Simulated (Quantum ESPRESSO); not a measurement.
## Cu K ELNES/XANES of CuS (Fm-3m) from DFT

Aim: the near-edge shape at the Cu K edge of CuS (Fm-3m), and what the core hole does to it.

Method: X-ray absorption near-edge structure, plane-wave PAW LDA, one-electron final states by a Lanczos continued fraction, in Quantum ESPRESSO 7.5.

### Step 1. The structure

Symmetry: Fm-3m, No. 225, cubic system. Conventional cell: a = 4.880 Å, b = 4.880 Å, c = 4.880 Å, α = 90.00°, β = 90.00°, γ = 90.00°. Nearest to Cu lie 6 S at 2.44 Å. Nearest to S lie 6 Cu at 2.44 Å. Farther neighbours and most contacts between anions are not listed.

As a file:

```cif
data_structure
_symmetry_space_group_name_H-M 'Fm-3m'
_symmetry_Int_Tables_number 225
_cell_length_a 4.8798
_cell_length_b 4.8798
_cell_length_c 4.8798
_cell_angle_alpha 90.000
_cell_angle_beta 90.000
_cell_angle_gamma 90.000
_cell_volume 116.20
loop_
_atom_site_label
_atom_site_type_symbol
_atom_site_symmetry_multiplicity
_atom_site_Wyckoff_symbol
_atom_site_fract_x
_atom_site_fract_y
_atom_site_fract_z
_atom_site_occupancy
Cu1 Cu 4 a 0.00000 0.00000 0.00000 1
S1 S 4 b 0.50000 0.00000 0.00000 1
```

### Step 2. The field without a hole

A plain self-consistent run shows whether there is a gap, which decides the set-up of the core-hole run.

The PAW data sets are made with ld1.x, with reconstruction data.

Input file scf.in:

```
&control
   calculation='scf', prefix='x', pseudo_dir='../pp', outdir='tmp', tprnfor=.true.
/
&system
   ibrav=0, nat=2, ntyp=2, nbnd=13
   ecutwfc=61, ecutrho=340
   occupations='smearing', smearing='mv', degauss=0.015
/
&electrons
   conv_thr=2.0e-08, electron_maxstep=120
   mixing_beta=0.5
/
ATOMIC_SPECIES
Cu3 1.0 Cu.lda-dn-kjpaw.UPF
S 1.0 S.lda-nl-kjpaw.UPF
CELL_PARAMETERS angstrom
  0.00000000 2.43990300 2.43990300
  2.43990300 0.00000000 2.43990300
  2.43990300 2.43990300 0.00000000
ATOMIC_POSITIONS crystal
Cu3  0.00000000 0.00000000 0.00000000
S    0.50000000 0.50000000 0.50000000
K_POINTS automatic
9 9 9 0 0 0
```

Command:

```
OMP_NUM_THREADS=1 mpirun --oversubscribe --bind-to none -np 4 pw.x -nk 4 -in scf.in > scf.out
```

Log:

```text
     [... banner and references ...]
using ibrav=0 with symmetry is DISCOURAGED, use correct ibrav instead

     G-vector sticks info
     --------------------

     Using Slab Decomposition

     bravais-lattice index     =            0
     lattice parameter (alat)  =       6.5206  a.u.
     unit-cell volume          =     196.0398 (a.u.)^3
     number of atoms/cell      =            2
     number of atomic types    =            2
     number of electrons       =        17.00
     number of Kohn-Sham states=           13
     kinetic-energy cutoff     =      61.0000  Ry
     charge density cutoff     =     340.0000  Ry
     scf convergence threshold =      2.0E-08
     mixing beta               =       0.5000
     number of iterations used =            8  plain     mixing
     Exchange-correlation= SLA  PZ   NOGX NOGC
                           (   1   1   0   0   0   0   0)

     celldm(1)=   6.520583  celldm(2)=   0.000000  celldm(3)=   0.000000
     celldm(4)=   0.000000  celldm(5)=   0.000000  celldm(6)=   0.000000

     crystal axes: (cart. coord. in units of alat)
               a(1) = (   0.000000   0.707107   0.707107 )
               a(2) = (   0.707107   0.000000   0.707107 )
               a(3) = (   0.707107   0.707107   0.000000 )

     reciprocal axes: (cart. coord. in units 2 pi/alat)
               b(1) = ( -0.707107  0.707107  0.707107 )
               b(2) = (  0.707107 -0.707107  0.707107 )
               b(3) = (  0.707107  0.707107 -0.707107 )

     PseudoPot. #1 for Cu:     Pseudo is Projector augmented-wave + core cor, Zval = 11.0

     ../pp/S.lda-nl-kjpaw.UPF
     Pseudo is Projector augmented-wave + core cor, Zval =  6.0
     Shape of augmentation charge: PSQ
     Using radial grid of 1151 points,  4 beta functions with:
                l(1) =   0
                l(2) =   0
                l(3) =   1
                l(4) =   1
     Q(r) pseudized with 0 coefficients

     atomic species   valence    mass     pseudopotential
     Cu3              11.00     1.00000     Cu( 1.00)
     S                 6.00     1.00000     S ( 1.00)

     48 Sym. Ops., with inversion, found

   Cartesian axes

     site n.     atom                  positions (alat units)
         1        Cu3    tau(   1) = (   0.0000000   0.0000000   0.0000000  )
         2        S      tau(   2) = (   0.7071068   0.7071068   0.7071068  )

     number of k points=    35  Marzari-Vanderbilt smearing, width (Ry)=  0.0150
                       cart. coord. in units 2pi/alat
        k(    1) = (   0.0000000   0.0000000   0.0000000), wk =   0.0027435
        k(    2) = (   0.0785674   0.0785674  -0.0785674), wk =   0.0219479
        k(    3) = (   0.1571348   0.1571348  -0.1571348), wk =   0.0219479
        k(    4) = (   0.2357023   0.2357023  -0.2357023), wk =   0.0219479
        k(    5) = (   0.3142697   0.3142697  -0.3142697), wk =   0.0219479
[...]
k(   33) = (  -0.0785674  -0.5499719   0.7071068), wk =   0.0658436
        k(   34) = (  -0.0000000  -0.4714045   0.6285394), wk =   0.0658436
        k(   35) = (  -0.0785674  -0.3928371   0.7071068), wk =   0.0658436

     Dense  grid:    20827 G-vectors     FFT dimensions: (  40,  40,  40)

     Smooth grid:    12627 G-vectors     FFT dimensions: (  36,  36,  36)

     Initial potential from superposition of free atoms

     starting charge      16.9998, renormalised to      17.0000
     Starting wfcs are   13 randomized atomic wfcs
     Checking if some PAW data can be deallocated...

     per-process dynamical memory:    25.9 Mb

     Self-consistent Calculation

     iteration #  1     ecut=    61.00 Ry     beta= 0.50
     Davidson diagonalization with overlap
     ethr =  1.00E-02,  avg # of iterations =  4.5

     Threshold (ethr) on eigenvalues was too large:
     Diagonalizing with lowered threshold

     Davidson diagonalization with overlap
[...]
Davidson diagonalization with overlap
     ethr =  5.56E-04,  avg # of iterations =  2.0

     total energy              =    -271.81628371 Ry
     estimated scf accuracy    <       0.00108419 Ry

     iteration #  4     ecut=    61.00 Ry     beta= 0.50
     Davidson diagonalization with overlap
     ethr =  6.38E-06,  avg # of iterations =  3.9

     total energy              =    -271.81653794 Ry
     estimated scf accuracy    <       0.00038896 Ry

     iteration #  5     ecut=    61.00 Ry     beta= 0.50
     Davidson diagonalization with overlap
     ethr =  2.29E-06,  avg # of iterations =  1.6

     total energy              =    -271.81658949 Ry
     estimated scf accuracy    <       0.00000109 Ry

     iteration #  6     ecut=    61.00 Ry     beta= 0.50
     Davidson diagonalization with overlap
     ethr =  6.42E-09,  avg # of iterations =  5.0

     total energy              =    -271.81659297 Ry
     estimated scf accuracy    <       0.00000058 Ry

     iteration #  7     ecut=    61.00 Ry     beta= 0.50
     Davidson diagonalization with overlap
     ethr =  3.39E-09,  avg # of iterations =  1.6

     End of self-consistent calculation

          k = 0.0000 0.0000 0.0000 (  1591 PWs)   bands (ev):

    -5.2721   6.4766   6.4766   6.5391   6.5391   6.5391   8.6968   8.6968
     8.6968  13.0570  19.1139  19.1139  19.1139

          k = 0.0786 0.0786-0.0786 (  1552 PWs)   bands (ev):

    -5.1092   6.2423   6.2423   6.3104   6.5796   6.5796   7.9555   8.9772
     8.9772  13.8802  18.2904  19.0899  19.0899

          k = 0.1571 0.1571-0.1571 (  1564 PWs)   bands (ev):

    -4.6477   5.1541   5.7834   5.7834   6.7045   6.7045   7.3294   9.5495
     9.5495  14.7034  17.8637  17.9889  17.9890

          k = 0.2357 0.2357-0.2357 (  1591 PWs)   bands (ev):

    -3.9949   3.5614   5.3885   5.3885   6.8537   6.8537   7.2553  10.1153
    10.1153  14.2597  16.6258  16.6258  18.8018

          k = 0.3143 0.3143-0.3143 (  1574 PWs)   bands (ev):

    -3.4362   2.4584   5.1712   5.1712   6.9551   6.9551   7.2828  10.4875
    10.4875  13.7600  15.8069  15.8069  19.3938

          k = 0.1571 0.0000-0.0000 (  1551 PWs)   bands (ev):

[...]
k =-0.2357-0.3928 0.3928 (  1567 PWs)   bands (ev):

[...]
k =-0.1571-0.3143 0.3143 (  1574 PWs)   bands (ev):

[...]
k =-0.0786-0.2357 0.2357 (  1574 PWs)   bands (ev):

[...]
k =-0.0000-0.1571 0.1571 (  1556 PWs)   bands (ev):

[...]
k =-0.1571-0.4714 0.4714 (  1571 PWs)   bands (ev):

[...]
k = 0.3143 0.1571-0.0000 (  1570 PWs)   bands (ev):

[...]
k = 0.3928 0.2357-0.0786 (  1576 PWs)   bands (ev):

[...]
k = 0.4714 0.1571-0.0000 (  1574 PWs)   bands (ev):

[...]
k = 0.0000-0.3143 0.4714 (  1579 PWs)   bands (ev):

[...]
k =-0.0786-0.5500 0.7071 (  1582 PWs)   bands (ev):

    -3.0626   3.7048   5.4449   5.5078   6.8757   7.0561   7.2398   7.2761
     7.6964  11.9339  16.1724  20.0803  21.5395

          k =-0.0000-0.4714 0.6285 (  1587 PWs)   bands (ev):

    -2.9482   3.9950   4.4865   5.3187   6.9064   7.0620   7.2160   7.4289
     7.8447  13.0212  16.9243  19.1213  19.8834

          k =-0.0786-0.3928 0.7071 (  1585 PWs)   bands (ev):

    -2.9505   3.9679   4.6272   4.9401   7.0277   7.0770   7.2810   7.3631
     7.8163  14.2723  17.1978  17.7252  19.1999

     the Fermi energy is     9.5048 ev

!    total energy              =    -271.81659307 Ry
     total all-electron energy =     -4100.891415 Ry
     estimated scf accuracy    <          8.9E-09 Ry
     smearing contrib. (-TS)   =      -0.00011979 Ry
     internal energy E=F+TS    =    -271.81647328 Ry

     The total energy is F=E-TS. E is the sum of the following terms:
     one-electron contribution =     -39.31489771 Ry
     hartree contribution      =      39.11076915 Ry
     xc contribution           =     -48.91349713 Ry
     ewald contribution        =     -93.65812271 Ry
     one-center paw contrib.   =    -129.04072489 Ry

     convergence has been achieved in   7 iterations

     Forces acting on atoms (cartesian axes, Ry/au):

     atom    1 type  1   force =     0.00000000    0.00000000   -0.00000000
     atom    2 type  2   force =     0.00000000   -0.00000000    0.00000000

     Total force =     0.000000     Total SCF correction =     0.000000

     XML data file, charge density, pseudopotentials, collected wavefunctions

=------------------------------------------------------------------------------=
   JOB DONE.
=------------------------------------------------------------------------------=
```

Elapsed: 3.8 s, on 4 MPI ranks of AMD EPYC 7R13 (Zen 3), shared host; peak memory 0.08 GiB.

Absorbing atoms carry a label of their own (element plus a letter or digit), as the spectrum program needs them as separate species.

The mesh shows no gap, so the system is treated as a metal and the core electron is put at the Fermi level (neutral cell).

### Step 3. Spectrum without a core hole, Cu atom 1

Without a hole the spectrum is the empty density of states of the right symmetry on the absorber, weighted by matrix elements. It needs only the small cell and serves as the baseline.

The absorber has 6 S at 2.44 Å (octahedral, site symmetry m-3m).

Input file xspectra.in:

```
&input_xspectra
   calculation='xanes_dipole', edge='K'
   prefix='x', outdir='tmp', xiabs=1, xe0=9.5048
   xonly_plot=.false., x_save_file='xanes.sav'
   xniter=3000, xcheck_conv=20, xerror=0.005
   xcoordcrys=.false., xepsilon(1)=1, xepsilon(2)=0, xepsilon(3)=0
/
&plot
   xnepoint=413, xemin=-10, xemax=45, terminator=.true., cut_occ_states=.true.
   xgamma=0.4
/
&pseudos
   filecore='../Cu.wfc'
/
&cut_occ
   cut_desmooth=0.1, cut_stepl=0.05, cut_stepu=0.05, cut_ierror=1e-5
/
8 8 8 0 0 0
```

Command:

```
OMP_NUM_THREADS=1 mpirun --oversubscribe --bind-to none -np 4 xspectra.x -nk 4 -in xspectra.in > xspectra.out
```

Log:

```text
     [... banner and references ...]
Reading input_file

     calculation: xanes_dipole

     xepsilon  [cartesian coordinates]:   1.000000   0.000000   0.000000

     xonly_plot: FALSE
        => complete calculation: Lanczos + spectrum plot

     filecore (core-wavefunction file): ../Cu.wfc

     main plot parameters:
        cut_occ_states: TRUE
        gamma_mode:  constant
        -> using xgamma [eV]:  0.40
        xemin [eV]: -10.00
        xemax [eV]:  45.00
        xnepoint:  413
        xe0 [eV]:   9.504800 (energy zero read in input file)

[...]
Results of STEP 1 successfully written in x_save_file
     x_save_file name:
     ->  xanes.sav
     x_save_file version:  2

     ... End STEP 1 ...

     ... Begin STEP 2 ...

     The spectrum is calculated using the following parameters:
        xe0 [eV]:    9.5048
        the occupied states are elimintate from the spectrum
        xemin [eV]: -10.00
        xemax [eV]:  45.00
        xnepoint:  413
        constant broadening parameter [eV]:    0.400
        Core level energy [eV]:  -8979.
         (from electron binding energy of neutral atoms in X-ray data booklet)

     Cross-section successfully written in xanes.dat

     ... End STEP 2 ...

                                END JOB XSpectra
```

It took 17 s on 4 MPI ranks; peak memory 0.09 GiB.

The core hole lives too briefly for so narrow a line (tabulated full width 1.6 eV). The run keeps xgamma small, and the tables are broadened afterwards: Lorentzian half width 0.78 eV up to 4 eV, rising linearly to 1.75 eV at 25 eV (not a setting of the program: the run's 0.4 eV curve was folded afterwards with a further Lorentzian).

The Cu K spectrum, Cu atom 1, no core hole (energy from the energy zero of the input (xe0, at the border of filled and empty states); intensity scaled to a mean of 1 over the first 20 eV; folded afterwards to Lorentzian half width 0.78 eV up to 4 eV, rising linearly to 1.75 eV at 25 eV; the points at xe0, where the cut of filled states can leave a spike, are interpolated):

```csv
E (eV),intensity
-2.0,0.07
-1.0,0.10
0.0,0.15
1.0,0.17
2.0,0.21
3.0,0.33
4.0,0.53
5.0,0.81
6.0,1.00
7.0,1.22
8.0,1.23
9.0,1.20
10.0,1.07
11.0,0.98
12.0,1.05
13.0,1.20
14.0,1.38
15.0,1.37
16.0,1.41
17.0,1.52
18.0,1.42
19.0,1.28
20.0,1.21
21.0,1.13
22.0,1.14
23.0,1.23
24.0,1.32
25.0,1.37
26.0,1.37
27.0,1.37
28.0,1.44
29.0,1.46
30.0,1.37
31.0,1.18
32.0,1.01
```

Main maxima below 30 eV (height): 8.3 eV (1.24), 14.4 eV (1.40), 17.1 eV (1.52) and 28.7 eV (1.47). A K edge sees empty p states on the absorber.

### Step 4. Reference energy of the supercell

The photon energy needs a difference of total energies, so the cell and mesh of the coming hole run are first run without a hole.

Input file scf.in:

```
&control
   calculation='scf', prefix='x', pseudo_dir='../pp', outdir='tmp', tprnfor=.true.
/
&system
   ibrav=0, nat=12, ntyp=2, nbnd=63
   ecutwfc=61, ecutrho=340
   occupations='smearing', smearing='mv', degauss=0.015
/
&electrons
   conv_thr=1.2e-07, electron_maxstep=120
   mixing_beta=0.5
/
ATOMIC_SPECIES
Cu 1.0 Cu.lda-dn-kjpaw.UPF
S 1.0 S.lda-nl-kjpaw.UPF
CELL_PARAMETERS angstrom
  2.43990300 4.87980600 2.43990300
  4.87980600 -2.43990300 -2.43990300
  -2.43990300 4.87980600 -2.43990300
ATOMIC_POSITIONS crystal
Cu   0.00000000 0.00000000 0.00000000
Cu   0.50000000 0.33333333 0.16666667
Cu   0.00000000 0.66666667 0.33333333
Cu   0.00000000 0.33333333 0.66666667
Cu   0.50000000 0.66666667 0.83333333
Cu   0.50000000 0.00000000 0.50000000
S    0.75000000 0.00000000 0.75000000
S    0.25000000 0.33333333 0.91666667
S    0.75000000 0.66666667 0.08333333
S    0.75000000 0.33333333 0.41666667
S    0.25000000 0.66666667 0.58333333
S    0.25000000 0.00000000 0.25000000
K_POINTS automatic
5 5 5 0 0 0
```

Command:

```
OMP_NUM_THREADS=1 mpirun --oversubscribe --bind-to none -np 4 pw.x -nk 4 -in scf.in > scf.out
```

Log:

```text
     [... banner and references ...]
[banner, memory and clock lines left out]
Found identity + (  0.5000  0.3333  0.1667) symmetry
     This is a supercell, fractional translations are disabled
     using ibrav=0 with symmetry is DISCOURAGED, use correct ibrav instead

     G-vector sticks info

     bravais-lattice index     =            0
     lattice parameter (alat)  =      11.2940  a.u.
     unit-cell volume          =    1176.2389 (a.u.)^3
[...]
atom    3 type  1   force =    -0.00004481    0.00000000    0.00004481
[...]
atom   11 type  2   force =     0.00000399   -0.00000030   -0.00000082
     atom   12 type  2   force =    -0.00000068    0.00000272   -0.00000068

     Total force =     0.000105     Total SCF correction =     0.000244
     SCF correction compared to forces is large: reduce conv_thr to get better values

     XML data file, charge density, pseudopotentials, collected wavefunctions
[key lines of the parts left out:]
!    total energy              =   -1630.89891740 Ry
the Fermi energy is     9.4541 ev
convergence has been achieved in  12 iterations
```

It took 1.7 min on 4 MPI ranks; peak memory 0.35 GiB.

Reference energy: -334772.812 eV with the cores included.

### Step 5. The atom with a core hole

The frozen core must hold the hole, so the absorber gets a data set of its own.

Input file Cu.lda-dn-kjpaw-1sch.ld1.in:

```
&input
   title='Cu', zed=29., rel=1, iswitch=3, dft='PZ',
   config='1s1 2s2 2p6 3s2 3p6 4s2 4p0 3d10'
/
&inputp
   file_pseudopw='Cu.lda-dn-kjpaw-1sch.UPF', author='',
   lpaw=.true.,
   pseudotype=3,
   lloc=-1,
   rcloc=1.9,
   which_augfun='PSQ',
   rmatch_augfun_nc=.true.,
   nlcc=.true.,
   new_core_ps=.true.,
   rcore=1.0,
   tm=.true.,
   zval=12,
   lgipaw_reconstruction=.true., use_paw_as_gipaw=.true.
/
6
4S  1  0  2.00  0.00  1.17  2.10  0.0
4S  1  0  0.00  6.10  1.17  2.10  0.0
4P  2  1  0.00  0.00  1.17  2.10  0.0
4P  2  1  0.00  6.30  1.17  2.10  0.0
3D  3  2  10.00  0.00  1.17  1.80  0.0
3D  3  2  0.00  -0.20  1.17  1.80  0.0
```

Command:

```
ld1.x < Cu.lda-dn-kjpaw-1sch.ld1.in > Cu.lda-dn-kjpaw-1sch.ld1.out
```

Log:

```text
     [... banner and references ...]
PAW data will be used for GIPAW calculation
     --------------------------- All-electron run ----------------------------

     Cu
     scalar relativistic calculation

     atomic number is 29.00
     dft =PZ   lsd =0 sic =0 latt =0  beta=0.20 tr2=1.0E-14
     Exchange-correlation= PZ
                           (   1   1   0   0   0   0   0)
     mesh =1199 r(mesh) = 100.25372 a.u. xmin = -7.00 dx = 0.01250
     1 Ry =  13.60569312 eV, c = 137.03599908

     n l     nl                  e(Ry)          e(Ha)          e(eV)
     1 0     1S 1( 1.00)      -673.7219      -336.8609     -9166.4529
     2 0     2S 1( 2.00)       -83.0473       -41.5236     -1129.9159
     2 1     2P 1( 6.00)       -73.5362       -36.7681     -1000.5110
[...]
3 2     3D 1(10.00)        -0.7898        -0.3949       -10.7453

     final scf error:  3.6E-15 reached in  23 iterations

     Etot =   -2643.535718 Ry,   -1321.767859 Ha,  -35967.135736 eV

     Ekin =    2675.040961 Ry,    1337.520480 Ha,   36395.786403 eV
     Encl =   -6539.748393 Ry,   -3269.874196 Ha,  -88977.809733 eV
     Eh   =    1335.868962 Ry,     667.934481 Ha,   18175.423154 eV
     Exc  =    -114.697248 Ry,     -57.348624 Ha,   -1560.535560 eV

     normalization and overlap integrals

     s(1S/1S) =  1.000000  <r> =   0.0517  <r2> =    0.0036  r(max) =   0.0341
     s(1S/2S) = -0.004157
     s(1S/3S) = -0.001547
     s(1S/4S) = -0.000367
     s(2S/2S) =  1.000000  <r> =   0.2298  <r2> =    0.0623  r(max) =   0.1935
[...]
s(2P/2P) =  1.000000  <r> =   0.1991  <r2> =    0.0486  r(max) =   0.1526
     s(2P/3P) = -0.000741
     s(2P/4P) = -0.000107
     s(3S/3S) =  1.000000  <r> =   0.6915  <r2> =    0.5532  r(max) =   0.5961
[...]
Encl =   -6539.748393 Ry,   -3269.874196 Ha,  -88977.809733 eV
     Eh   =    1335.868962 Ry,     667.934481 Ha,   18175.423154 eV
     Exc  =    -114.697248 Ry,     -57.348624 Ha,   -1560.535560 eV

     normalization and overlap integrals

[...]
s(2S/4S) = -0.000212
     s(2P/2P) =  1.000000  <r> =   0.1991  <r2> =    0.0486  r(max) =   0.1526
     s(2P/3P) = -0.000741
     s(2P/4P) = -0.000107
     s(3S/3S) =  1.000000  <r> =   0.6915  <r2> =    0.5532  r(max) =   0.5961
     s(3S/4S) = -0.000124
     s(3P/3P) =  1.000000  <r> =   0.7159  <r2> =    0.6064  r(max) =   0.5961
     s(3P/4P) = -0.000066
     s(4S/4S) =  1.000000  <r> =   2.6699  <r2> =    8.3652  r(max) =   2.1069
     s(4P/4P) =  1.000000  <r> =   4.1268  <r2> =   20.8534  r(max) =   3.0274
     s(3D/3D) =  1.000000  <r> =   0.9068  <r2> =    1.1188  r(max) =   0.5600

     ------------------------ End of All-electron run ------------------------

     ---------------------- Testing the pseudopotential ----------------------

     Cu
     scalar relativistic calculation

     atomic number is 29.00   valence charge is 12.00
     dft = SLA  PZ   NOGX NOGC   lsd =0 sic =0 latt =0  beta=0.20 tr2=1.0E-14
     mesh =1199 r(mesh) = 100.25372 xmin = -7.00 dx = 0.01250

     n l     nl             e AE (Ry)        e PS (Ry)    De AE-PS (Ry)
     1 0     4S   1( 2.00)       -0.44770       -0.44770        0.00000
     2 1     4P   1( 0.00)       -0.09469       -0.09469        0.00000
     3 2     3D   1(10.00)       -0.78977       -0.78977        0.00001

     eps = 8.1E-15  iter =  4

     Etot =   -2643.535718 Ry,   -1321.767859 Ha,  -35967.135736 eV
     Etotps =  -215.925849 Ry,    -107.962925 Ha,   -2937.820843 eV

     Ekin =     228.621191 Ry,     114.310595 Ha,    3110.549765 eV
     Encl =    -453.165261 Ry,    -226.582630 Ha,   -6165.627470 eV
     Ehrt =     123.315460 Ry,      61.657730 Ha,    1677.792311 eV
     Ecxc =    -114.697240 Ry,     -57.348620 Ha,   -1560.535448 eV
     (Ecc =     -19.984111 Ry,      -9.992055 Ha,    -271.897679 eV)

     ---------------------- End of pseudopotential test ----------------------
```

Elapsed: 0.88 s, on 1 MPI rank; peak memory 0.13 GiB.

Removing the core electron and adding it to the valence shell costs the free atom 8992.5 eV.

(Part 1 of 3 ends here.)

[Banner, clock and machine lines of the logs are left out without a mark of their own.]

[Logs are printed without paths, hosts, clocks, repeated set-up lines and the standing remarks that a program may print on its own settings, such as how far it seeks lower states.]

[Hosts, paths, dates, database ids (printed as entryN), source tags and the programs' standing remarks are cut or masked in the printed files.]

[Lists of maxima count a maximum above −3 eV only where it reaches 4 % of the highest in the window and stands out from its surroundings by 2 % of it (1.5 % where it reaches 55 %); shoulders and weaker maxima are passed over, and of the rest the first, up to two pre-edge ones and the few strongest are named.]
